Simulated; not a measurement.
# SrTe (001) on Nb(100): work function and capacitance, part 4 of 5

How does SrTe (001) on Nb(100) act as a gate dielectric or work-function layer?

Plane-wave DFT, PBEsol, built-in PAW.

So far, work function, upper face (eV): step 2 (the bare metal) 3.67; step 3 (12 atoms, units 1) 2.86; step 6 (14 atoms, units 2) 2.98.

**9. Film on the metal, relaxed, 16 atoms, units 3**

System of this step: 3 units of SrTe (001) on Nb(100). The cell holds 16 atoms: 10 Nb, 3 Sr and 3 Te. Its edges and angles: a = 4.709 Å, b = 4.709 Å, c = 34.383 Å, α = 90.0°, β = 90.0°, γ = 90.0°. Regions: metal, 10 atoms (10 Nb); film, 6 atoms (3 Sr and 3 Te). Vacuum lies along c.

The next thickness, treated alike, to see whether the work function has settled and what the added layers screen.

input.yaml reads:

```yaml
crystal:
  lattice:
    - [4.70933116, 0.0, 0.0]
    - [0.0, 4.70933116, 0.0]
    - [0.0, 0.0, 34.3833894266]
  atoms:
    - { symbol: Nb, position: [0.0, 0.0, 0.2617542991] }
    - { symbol: Nb, position: [0.5, 0.5, 0.2617542991] }
    - { symbol: Nb, position: [0.0, 0.5, 0.309396413] }
    - { symbol: Nb, position: [0.5, 0.0, 0.309396413] }
    - { symbol: Nb, position: [0.0, 0.0, 0.357038527] }
    - { symbol: Nb, position: [0.5, 0.5, 0.357038527] }
    - { symbol: Nb, position: [0.0, 0.5, 0.4046806409] }
    - { symbol: Nb, position: [0.5, 0.0, 0.4046806409] }
    - { symbol: Nb, position: [0.0, 0.0, 0.4523227549] }
    - { symbol: Nb, position: [0.5, 0.5, 0.4523227549] }
    - { symbol: Sr, position: [0.5, 0.5, 0.5445475196] }
    - { symbol: Te, position: [0.0, 0.0, 0.5445475196] }
    - { symbol: Sr, position: [0.0, 0.0, 0.6413966102] }
    - { symbol: Te, position: [0.5, 0.5, 0.6413966102] }
    - { symbol: Sr, position: [0.5, 0.5, 0.7382457009] }
    - { symbol: Te, position: [0.0, 0.0, 0.7382457009] }
kpoints:
  mp_grid: { grid: [8, 8, 1] }
hamiltonian:
  xc: pbesol
scf:
  occupations: { method: fermi_dirac, width: 0.1 }
  convergence: { dr2_threshold: 1.0e-09 }
efield:
  axis: 3
  dipole_correction: true
  ramp_position: 0.97
  ramp_width: 0.06
relax:
  f_tol: 0.01
  max_steps: 90
  constraints: [{ sites: [0, 1, 2, 3] }]
output:
  write_potential: true
  write_density: true
  volumetric_format: npy
```

Run with:

```bash
dft run input.yaml --threads 4 --pin off --max-ram 12288MiB --backend cpu --events-out ev --progress --plain --runs-dir out
```

Numbers of over 12 decimals in the logs are rounded to 6 here.

What it wrote:

```text
[...]
Crystal: 16 atoms, lattice volume = 762.548 Å³
Basis set: ecut = 420 eV, 14907 PW (Γ), exchange–correlation on 64×64×480 points (8 copies of the dense FFT grid, shifted against one another)
Bands: 125, of which v1, the nominal top of the filled ones, is band 104 counted from 1 (103 counted from 0)
Symmetry: 8 space group operations
[...]
- { symbol: Nb, position: [0.5, 0.5, 0.439564] }
    - { symbol: Sr, position: [0.5, 0.5, 0.534439] }
    - { symbol: Te, position: [-1.6089826091632026e-17, 0.0, 0.533205] }
    - { symbol: Sr, position: [-1.6308358791125248e-17, 0.0, 0.629900] }
    - { symbol: Te, position: [0.5, 0.5, 0.628745] }
    - { symbol: Sr, position: [0.5, 0.5, 0.722330] }
    - { symbol: Te, position: [-1.668766776157224e-17, 0.0, 0.726482] }
[key lines of the parts left out:]
SCF converged after 8 iterations
Free energy (F): -76138.789139 eV
Fermi energy:    5.029573 eV
Dipole field:    D = 0.022971 V/Å  (p = 0.096801 e·Å, saw-weighted, corrected)
Work function:   Φ+ = 2.9789 eV   Φ− = 3.7687 eV
```

It took 6.7 min on 4 threads of Arm Neoverse V1, shared host; peak memory 2.5 GiB.

The steps of the relaxation:

| step | energy less that of the first step (eV) | largest force component (eV/Å) |
| --- | --- | --- |
| 1 | 0.0000 | 2.6801 |
| 2 | -0.4841 | 0.9177 |
| 3 | -0.6117 | 0.2878 |
| 4 | -0.6776 | 0.1379 |
| 5 | -0.6985 | 0.0765 |
| 6 | -0.6994 | 0.0222 |
| 7 | -0.6995 | 0.0018 |

Forces are held to the 8 operations that the run works with; a distortion that breaks them can't arise in this run.

The atoms that moved most (Å):

| atom | dx | dy | dz | length |
| --- | --- | --- | --- | --- |
| Sr15 | 0.000 | 0.000 | -0.547 | 0.547 |
| Nb10 | 0.000 | 0.000 | -0.439 | 0.439 |
| Te14 | 0.000 | 0.000 | -0.435 | 0.435 |
| Te16 | 0.000 | 0.000 | -0.404 | 0.404 |
| Sr13 | 0.000 | 0.000 | -0.395 | 0.395 |
| Te12 | 0.000 | 0.000 | -0.390 | 0.390 |
| Sr11 | 0.000 | 0.000 | -0.348 | 0.348 |
| Nb9 | 0.000 | 0.000 | -0.122 | 0.122 |

The relaxation took 7 steps and lowered the energy by 0.70 eV; the largest force on the free atoms ends at 0.0018 eV/Å.

The work function is now 2.98 eV, -0.69 eV from the bare metal.

**10. Single point, 16 atoms, units 3, field 0.1 V/Å**

input.yaml reads:

```yaml
crystal:
  lattice:
    - [4.70933116, 0.0, 0.0]
    - [0.0, 4.70933116, 0.0]
    - [0.0, 0.0, 34.3833894266]
  atoms:
    - { symbol: Nb, position: [0.0, 0.0, 0.2617542991] }
    - { symbol: Nb, position: [0.5, 0.5, 0.2617542991] }
    - { symbol: Nb, position: [0.0, 0.5, 0.309396413] }
    - { symbol: Nb, position: [0.5, 0.0, 0.309396413] }
    - { symbol: Nb, position: [0.0, 0.0, 0.3549163185] }
    - { symbol: Nb, position: [0.5, 0.5, 0.3549775813] }
    - { symbol: Nb, position: [0.0, 0.5, 0.4038173339] }
    - { symbol: Nb, position: [0.5, 0.0, 0.4038173339] }
    - { symbol: Nb, position: [0.0, 0.0, 0.4487742114] }
    - { symbol: Nb, position: [0.5, 0.5, 0.4395637131] }
    - { symbol: Sr, position: [0.5, 0.5, 0.5344392282] }
    - { symbol: Te, position: [0.0, 0.0, 0.5332048935] }
    - { symbol: Sr, position: [0.0, 0.0, 0.6298999281] }
    - { symbol: Te, position: [0.5, 0.5, 0.6287447807] }
    - { symbol: Sr, position: [0.5, 0.5, 0.7223301113] }
    - { symbol: Te, position: [0.0, 0.0, 0.7264816225] }
kpoints:
  mp_grid: { grid: [8, 8, 1] }
hamiltonian:
  xc: pbesol
scf:
  occupations: { method: fermi_dirac, width: 0.1 }
  convergence: { dr2_threshold: 1.0e-10 }
efield:
  axis: 3
  dipole_correction: true
  ramp_position: 0.97
  ramp_width: 0.06
  amplitude: 0.1
output:
  write_potential: true
  write_density: true
  volumetric_format: npy
```

What it wrote:

```text
[...]
Crystal: 16 atoms, lattice volume = 762.548 Å³
Basis set: ecut = 420 eV, 14907 PW (Γ)
Bands: 125, of which v1, the nominal top of the filled ones, is band 104 counted from 1 (103 counted from 0)
Symmetry: 8 space group operations
[...]
k-points: 15 of 64
[...]
k-point 0: bands = [... 100 lower, 4.9539, 5.0748, 5.2139, 5.2139, 5.2923, 5.3801, 5.3874, 5.3874, ... 17 higher]
  k-point 1: bands = [... 100 lower, 4.7951, 4.8538, 5.0726, 5.1588, 5.2809, 5.3385, 5.4062, 5.6098, ... 17 higher]
  k-point 2: bands = [... 100 lower, 4.4067, 4.4549, 4.6658, 4.8489, 5.2296, 5.2758, 5.3812, 5.4297, ... 17 higher]
  k-point 14: bands = [... 100 lower, 4.5522, 4.5522, 4.5998, 4.6190, 5.1401, 5.2616, 5.2616, 5.7128, ... 17 higher]
[key lines of the parts left out:]
SCF converged after 22 iterations
Free energy (F): -76138.810484 eV
Fermi energy:    4.969737 eV
Dipole field:    D = 0.078122 V/Å  (p = 0.329216 e·Å, saw-weighted, corrected)
```

Elapsed: 2.5 min, on 4 threads; peak memory 2.9 GiB; 10 min of CPU time.

The dipole is 0.329 e·Å.

**11. Single point, 16 atoms, units 3, field -0.1 V/Å**

Edit input.yaml of step 10 so:

```diff
@@ -34,3 +34,3 @@
   ramp_width: 0.06
-  amplitude: 0.1
+  amplitude: -0.1
 output:
```

What it wrote:

```text
[...]
Crystal: 16 atoms, lattice volume = 762.548 Å³
Basis set: ecut = 420 eV, 14907 PW (Γ)
Bands: 125, of which v1, the nominal top of the filled ones, is band 104 counted from 1 (103 counted from 0)
Symmetry: 8 space group operations
[...]
k-points: 15 of 64
[...]
k-point 0: bands = [... 100 lower, 5.0680, 5.2425, 5.3085, 5.3290, 5.3290, 5.4694, 5.5027, 5.5027, ... 17 higher]
  k-point 1: bands = [... 100 lower, 4.9114, 4.9764, 5.1879, 5.3058, 5.3952, 5.4539, 5.5065, 5.6536, ... 17 higher]
  k-point 2: bands = [... 100 lower, 4.5223, 4.5722, 4.7814, 4.9742, 5.3435, 5.3949, 5.4963, 5.5458, ... 17 higher]
  k-point 14: bands = [... 100 lower, 4.6584, 4.6584, 4.7152, 4.7343, 5.2552, 5.3569, 5.3569, 5.8279, ... 17 higher]
[key lines of the parts left out:]
SCF converged after 23 iterations
Free energy (F): -76138.791129 eV
Fermi energy:    5.085189 eV
Dipole field:    D = -0.032233 V/Å  (p = -0.135834 e·Å, saw-weighted, corrected)
```

Wall time 2.7 min (4 threads); peak memory 2.9 GiB.

The dipole is -0.136 e·Å.

**12. Film on the metal, relaxed, 20 atoms, units 5**

System of this step: 5 units of SrTe (001) on Nb(100). The cell holds 20 atoms: 10 Nb, 5 Sr and 5 Te. Its edges and angles: a = 4.709 Å, b = 4.709 Å, c = 41.043 Å, α = 90.0°, β = 90.0°, γ = 90.0°. Regions: metal, 10 atoms (10 Nb); film, 10 atoms (5 Sr and 5 Te). Vacuum lies along c.

The next thickness, treated alike, to see whether the work function has settled and what the added layers screen.

input.yaml reads:

```yaml
crystal:
  lattice:
    - [4.70933116, 0.0, 0.0]
    - [0.0, 4.70933116, 0.0]
    - [0.0, 0.0, 41.0433894266]
  atoms:
    - { symbol: Nb, position: [0.0, 0.0, 0.2192801356] }
    - { symbol: Nb, position: [0.5, 0.5, 0.2192801356] }
    - { symbol: Nb, position: [0.0, 0.5, 0.2591914924] }
    - { symbol: Nb, position: [0.5, 0.0, 0.2591914924] }
    - { symbol: Nb, position: [0.0, 0.0, 0.2991028491] }
    - { symbol: Nb, position: [0.5, 0.5, 0.2991028491] }
    - { symbol: Nb, position: [0.0, 0.5, 0.3390142058] }
    - { symbol: Nb, position: [0.5, 0.0, 0.3390142058] }
    - { symbol: Nb, position: [0.0, 0.0, 0.3789255625] }
    - { symbol: Nb, position: [0.5, 0.5, 0.3789255625] }
    - { symbol: Sr, position: [0.5, 0.5, 0.4561852636] }
    - { symbol: Te, position: [0.0, 0.0, 0.4561852636] }
    - { symbol: Sr, position: [0.0, 0.0, 0.5373189138] }
    - { symbol: Te, position: [0.5, 0.5, 0.5373189138] }
    - { symbol: Sr, position: [0.5, 0.5, 0.618452564] }
    - { symbol: Te, position: [0.0, 0.0, 0.618452564] }
    - { symbol: Sr, position: [0.0, 0.0, 0.6995862142] }
    - { symbol: Te, position: [0.5, 0.5, 0.6995862142] }
    - { symbol: Sr, position: [0.5, 0.5, 0.7807198644] }
    - { symbol: Te, position: [0.0, 0.0, 0.7807198644] }
kpoints:
  mp_grid: { grid: [8, 8, 1] }
hamiltonian:
  xc: pbesol
scf:
  occupations: { method: fermi_dirac, width: 0.1 }
  convergence: { dr2_threshold: 1.0e-09 }
efield:
  axis: 3
  dipole_correction: true
  ramp_position: 0.97
  ramp_width: 0.06
relax:
  f_tol: 0.01
  max_steps: 90
  constraints: [{ sites: [0, 1, 2, 3] }]
output:
  write_potential: true
  write_density: true
  volumetric_format: npy
```

What it wrote:

```text
[...]
Crystal: 20 atoms, lattice volume = 910.252 Å³
Basis set: ecut = 420 eV, 17769 PW (Γ), exchange–correlation on 64×64×576 points (8 copies of the dense FFT grid, shifted against one another)
Bands: 156, of which v1, the nominal top of the filled ones, is band 130 counted from 1 (129 counted from 0)
Symmetry: 8 space group operations
[...]
- { symbol: Te, position: [0, 0.0, 0.446526] }
    - { symbol: Sr, position: [0, 0.0, 0.527222] }
    - { symbol: Te, position: [0.5, 0.5, 0.527265] }
    - { symbol: Sr, position: [0.5, 0.5, 0.607342] }
    - { symbol: Te, position: [0, 0.0, 0.607576] }
    - { symbol: Sr, position: [0, 0.0, 0.688462] }
    - { symbol: Te, position: [0.5, 0.5, 0.687242] }
    - { symbol: Sr, position: [0.5, 0.5, 0.765744] }
    - { symbol: Te, position: [0, 0.0, 0.769388] }
[key lines of the parts left out:]
SCF converged after 8 iterations
Free energy (F): -96933.210617 eV
Fermi energy:    5.504426 eV
Dipole field:    D = 0.017855 V/Å  (p = 0.089817 e·Å, saw-weighted, corrected)
Work function:   Φ+ = 3.0361 eV   Φ− = 3.7689 eV
```

Run time: 15 min. Hardware: 4 threads; peak memory 3.5 GiB; 59 min of CPU time.

Step by step:

| step | energy less that of the first step (eV) | largest force component (eV/Å) |
| --- | --- | --- |
| 1 | 0.0000 | 2.6786 |
| 2 | -0.4848 | 0.9167 |
| 3 | -0.6056 | 0.2813 |
| 4 | -0.6728 | 0.1226 |
| 5 | -0.7016 | 0.0569 |
| 6 | -0.7049 | 0.0323 |
| 7 | -0.7053 | 0.0102 |
| 8 | -0.7053 | 0.0021 |

Forces are held to the 8 operations that the run works with; a distortion that breaks them can't arise in this run.

The atoms that moved most (Å):

| atom | dx | dy | dz | length |
| --- | --- | --- | --- | --- |
| Sr19 | 0.000 | 0.000 | -0.615 | 0.615 |
| Te18 | 0.000 | 0.000 | -0.507 | 0.507 |
| Te20 | 0.000 | 0.000 | -0.465 | 0.465 |
| Sr17 | 0.000 | 0.000 | -0.457 | 0.457 |
| Sr15 | 0.000 | 0.000 | -0.456 | 0.456 |
| Te16 | 0.000 | 0.000 | -0.446 | 0.446 |
| Nb10 | 0.000 | 0.000 | -0.436 | 0.436 |
| Sr13 | 0.000 | 0.000 | -0.414 | 0.414 |

Running mean over 1.638 and then 3.33 Å of the planar mean; the ramp of the sawtooth is left out. The electron's electrostatic potential energy less the Fermi level by z:

z (Å), electron's electrostatic potential energy less the Fermi level (eV) and a bar from the least value:
```
        4        3.8 ##############################
        5        3.7 ##############################
        6        3.3 #############################
        7        0.9 ########################
        8       -3.4 ################
        9       -7.5 ########
       10      -10.5 ##
       11      -11.0 #
       12      -11.0 #
       13      -11.4 
       14      -11.4 
       15       -9.4 ####
       16       -6.3 ##########
       17       -4.6 #############
       18       -3.8 ###############
       19       -3.7 ###############
       20       -3.8 ###############
       21       -3.7 ###############
       22       -3.7 ###############
       23       -3.7 ###############
       24       -3.7 ###############
       25       -3.6 ###############
       26       -3.6 ###############
       27       -3.6 ###############
       28       -3.6 ###############
       29       -3.8 ###############
       30       -3.9 ###############
       31       -3.6 ###############
       32       -3.1 ################
       33       -0.8 #####################
       34        2.0 ##########################
       35        2.9 ############################
       36        3.0 #############################
       37        3.0 #############################
```

The relaxation took 8 steps and lowered the energy by 0.71 eV; the largest force on the free atoms ends at 0.0021 eV/Å.

By hand: a sheet of dipoles makes a step −p/(ε₀A) in the electron's potential. With e/ε₀ = 180.95 V·Å, p = 0.08982 e·Å and A = 22.18 Å², that is −180.95 × (0.08982) / 22.18 = -0.733 eV, and the two vacuum levels of the run differ by -0.733 eV.

The work function is now 3.04 eV, -0.64 eV from the bare metal.

**13. Single point, 20 atoms, units 5, field 0.1 V/Å**

input.yaml reads:

```yaml
crystal:
  lattice:
    - [4.70933116, 0.0, 0.0]
    - [0.0, 4.70933116, 0.0]
    - [0.0, 0.0, 41.0433894266]
  atoms:
    - { symbol: Nb, position: [0.0, 0.0, 0.2192801356] }
    - { symbol: Nb, position: [0.5, 0.5, 0.2192801356] }
    - { symbol: Nb, position: [0.0, 0.5, 0.2591914924] }
    - { symbol: Nb, position: [0.5, 0.0, 0.2591914924] }
    - { symbol: Nb, position: [0.0, 0.0, 0.2973209504] }
    - { symbol: Nb, position: [0.5, 0.5, 0.2973859325] }
    - { symbol: Nb, position: [0.0, 0.5, 0.3382848918] }
    - { symbol: Nb, position: [0.5, 0.0, 0.3382848918] }
    - { symbol: Nb, position: [0.0, 0.0, 0.3758802717] }
    - { symbol: Nb, position: [0.5, 0.5, 0.3683082517] }
    - { symbol: Sr, position: [0.5, 0.5, 0.4481320791] }
    - { symbol: Te, position: [0.0, 0.0, 0.4465264917] }
    - { symbol: Sr, position: [0.0, 0.0, 0.5272223729] }
    - { symbol: Te, position: [0.5, 0.5, 0.5272645529] }
    - { symbol: Sr, position: [0.5, 0.5, 0.6073422548] }
    - { symbol: Te, position: [0.0, 0.0, 0.6075764581] }
    - { symbol: Sr, position: [0.0, 0.0, 0.6884618944] }
    - { symbol: Te, position: [0.5, 0.5, 0.6872420293] }
    - { symbol: Sr, position: [0.5, 0.5, 0.7657443193] }
    - { symbol: Te, position: [0.0, 0.0, 0.7693879221] }
kpoints:
  mp_grid: { grid: [8, 8, 1] }
hamiltonian:
  xc: pbesol
scf:
  occupations: { method: fermi_dirac, width: 0.1 }
  convergence: { dr2_threshold: 1.0e-10 }
efield:
  axis: 3
  dipole_correction: true
  ramp_position: 0.97
  ramp_width: 0.06
  amplitude: 0.1
output:
  write_potential: true
  write_density: true
  volumetric_format: npy
```

What it wrote:

```text
[...]
Crystal: 20 atoms, lattice volume = 910.252 Å³
Basis set: ecut = 420 eV, 17769 PW (Γ)
Bands: 156, of which v1, the nominal top of the filled ones, is band 130 counted from 1 (129 counted from 0)
Symmetry: 8 space group operations
[...]
k-points: 15 of 64
[...]
k-point 0: bands = [... 126 lower, 5.4086, 5.5260, 5.6642, 5.6642, 5.6937, 5.8371, 5.8371, 5.8580, ... 22 higher]
  k-point 1: bands = [... 126 lower, 5.2497, 5.3038, 5.5217, 5.6092, 5.7312, 5.7897, 5.8681, 6.0446, ... 22 higher]
  k-point 2: bands = [... 126 lower, 4.8603, 4.9054, 5.1142, 5.2992, 5.6805, 5.7258, 5.8355, 5.8807, ... 22 higher]
  k-point 14: bands = [... 126 lower, 5.0035, 5.0035, 5.0479, 5.0710, 5.5898, 5.6904, 5.6904, 6.1069, ... 22 higher]
[key lines of the parts left out:]
SCF converged after 21 iterations
Free energy (F): -96933.234900 eV
Fermi energy:    5.420114 eV
Dipole field:    D = 0.078376 V/Å  (p = 0.394260 e·Å, saw-weighted, corrected)
```

It took 4.5 min on 4 threads; peak memory 4 GiB; 18 min of CPU time.

The dipole is 0.394 e·Å.

**14. Atoms held, 20 atoms, units 5, field -0.1 V/Å**

Edit input.yaml of step 13 so:

```diff
@@ -38,3 +38,3 @@
   ramp_width: 0.06
-  amplitude: 0.1
+  amplitude: -0.1
 output:
```

What it wrote:

```text
[...]
Crystal: 20 atoms, lattice volume = 910.252 Å³
Basis set: ecut = 420 eV, 17769 PW (Γ)
Bands: 156, of which v1, the nominal top of the filled ones, is band 130 counted from 1 (129 counted from 0)
Symmetry: 8 space group operations
[...]
k-points: 15 of 64
[...]
k-point 0: bands = [... 126 lower, 5.5639, 5.7219, 5.7351, 5.8201, 5.8201, 5.9466, 5.9931, 5.9931, ... 22 higher]
  k-point 1: bands = [... 126 lower, 5.4056, 5.4675, 5.6779, 5.7970, 5.8861, 5.9459, 6.0153, 6.0757, ... 22 higher]
  k-point 2: bands = [... 126 lower, 5.0166, 5.0634, 5.2706, 5.4655, 5.8350, 5.8862, 5.9913, 6.0390, ... 22 higher]
  k-point 14: bands = [... 126 lower, 5.1528, 5.1528, 5.2039, 5.2276, 5.7465, 5.8084, 5.8084, 6.1283, ... 22 higher]
[key lines of the parts left out:]
SCF converged after 26 iterations
Free energy (F): -96933.217027 eV
Fermi energy:    5.576204 eV
Dipole field:    D = -0.043196 V/Å  (p = -0.217290 e·Å, saw-weighted, corrected)
```

It took 5.3 min on 4 threads; peak memory 4 GiB.

The dipole is -0.217 e·Å.

**15. Work function against thickness**

This step: plane-wave DFT, PBEsol, built-in PAW; work function against the film's thickness.

The runs are now put side by side.

The work function, upper face by units of the film:

| units of the film | work function, upper face (eV) |
| --- | --- |
| 0.00 | 3.67 |
| 1.00 | 2.86 |
| 2.00 | 2.98 |
| 3.00 | 2.98 |
| 5.00 | 3.04 |

The dipole along the normal by units of the film:

| units of the film | dipole along the normal (e·Å) |
| --- | --- |
| 0.00 | 0.0134 |
| 1.00 | 0.111 |
| 2.00 | 0.0964 |
| 3.00 | 0.0968 |
| 5.00 | 0.0898 |

(Continued in part 5 of 5.)

[Logs are printed without paths, hosts, clocks, repeated set-up lines and the standing remarks that a program may print on its own settings, such as how far it seeks lower states.]

[Hosts, paths, dates, database ids (printed as entryN), source tags and the programs' standing remarks are cut or masked in the printed files.]

[Maps of the electrostatic potential energy from the program leave out the sawtooth potential of an applied field or a dipole correction, so their vacuum need not be flat; planar profiles and work functions include it.]
